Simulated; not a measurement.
## Ag3Sb (model cell, started as anti-ReO3 type), mode at Γ of 38.9i cm⁻¹, pattern of space group no. 155: energy from the parent against largest atomic shift, fitted and tested on a withheld row

System: Ag3Sb (model cell, started as anti-ReO3 type), mode at Γ of 38.9i cm⁻¹, pattern of space group no. 155, 1 Sb and 3 Ag in the cell. Cell as run: a = 5.280, b = 5.280, c = 5.280 Å, angles 90.0, 90.0, 90.0°, 4 atoms. From the study “What Ag3Sb (model cell, started as anti-ReO3 type) distorts into”.

Method: DFT r2SCAN, scalar-relativistic, plane waves, PAW. Settings shared by all rows: cutoff 500 eV, 6×6×6 k-mesh. Of the 5 patterns followed to their end from this parent, this one ends 279 meV/atom above the lowest, R3m. Another end point lies within 1 meV/atom; how such a difference moves with mesh and cutoff was not tested. Each path keeps the symmetry of its pattern, so a lower phase may lie along a pattern not tried. Spin-orbit coupling is left out, which can matter for the heavy elements here. The starting cell was built on a prototype and not taken from a measurement, so the phase need not exist.

Results; the value marked ? is withheld:

```
largest atomic shift (Å)  energy from the parent (meV/atom)
                       0                               0.00
                    0.04                              -0.36
                    0.08                              -1.42
                    0.14                              -4.19
                    0.22                              -9.60
                    0.32                             -17.58
                    0.45                                  ?
                     0.6                             -26.79
```

Fit the rows given and predict the energy from the parent at largest atomic shift = 0.45 Å.

**Law.** Measured from the parent, where it is zero, the energy is expanded in even powers of the amplitude, as for a mode whose two signs are alike. In symbols, E = c2 u² + c4 u⁴ + c6 u⁶, with energy from the parent in meV/atom.

**Fit.** Least squares on 6 rows gives c2 = -224.301, c4 = 552.778 and c6 = -378.981.

```
largest atomic shift (Å)  computed      fit  computed − fit
                    0.04     -0.36   -0.357          -0.003
                    0.08     -1.42   -1.413          -0.007
                    0.14     -4.19   -4.187          -0.003
                    0.22     -9.60   -9.604           0.004
                    0.32    -17.58  -17.579          -0.001
                     0.6    -26.79  -26.790           0.000
```

The quadratic term is negative, so the parent is unstable along this mode; the fit's minimum lies at u = 0.537 Å, 27.8 meV/atom down.

**Prediction.** At largest atomic shift = 0.45 Å the law predicts -25.901 meV/atom. The computed value is -26.11 meV/atom, 0.209 below the prediction (0.8 % of it). The row lies between fitted rows, so this is an interpolation. The miss is 56 times the rms residual of the fit, 0.004.

Wall times in the study that this comes from, which may hold more runs than are used here (r2SCAN, Ag3Sb, 4 atoms, cutoff 500 eV), all on 4 threads of Arm Neoverse V2, shared host:

| run | k-mesh | runs | wall time |
| --- | --- | --- | --- |
| SCF | 4×4×4 | 1 | 3.4 s |
| cell relaxation | 4×4×4 | 1 | 20 s |
| cell relaxation | 6×6×6 | 6 | 11 s to 4 min each |
| SCF | 6×6×6 | 43 | 3.5 to 34 s each |
| DFPT phonons | 6×6×6 | 1 | 4.2 min |
| cell relaxation | 8×8×8 | 3 | 81 s to 2.4 min each |
| DFPT phonons | 8×8×8 | 1 | 21 min |
| cell relaxation | 9×9×9 | 1 | 53 s |

[Logs are printed without paths, hosts, clocks, repeated set-up lines and the standing remarks that a program may print on its own settings, such as how far it seeks lower states.]

[Hosts, paths, dates, database ids (printed as entryN), source tags and the programs' standing remarks are cut or masked in the printed files.]
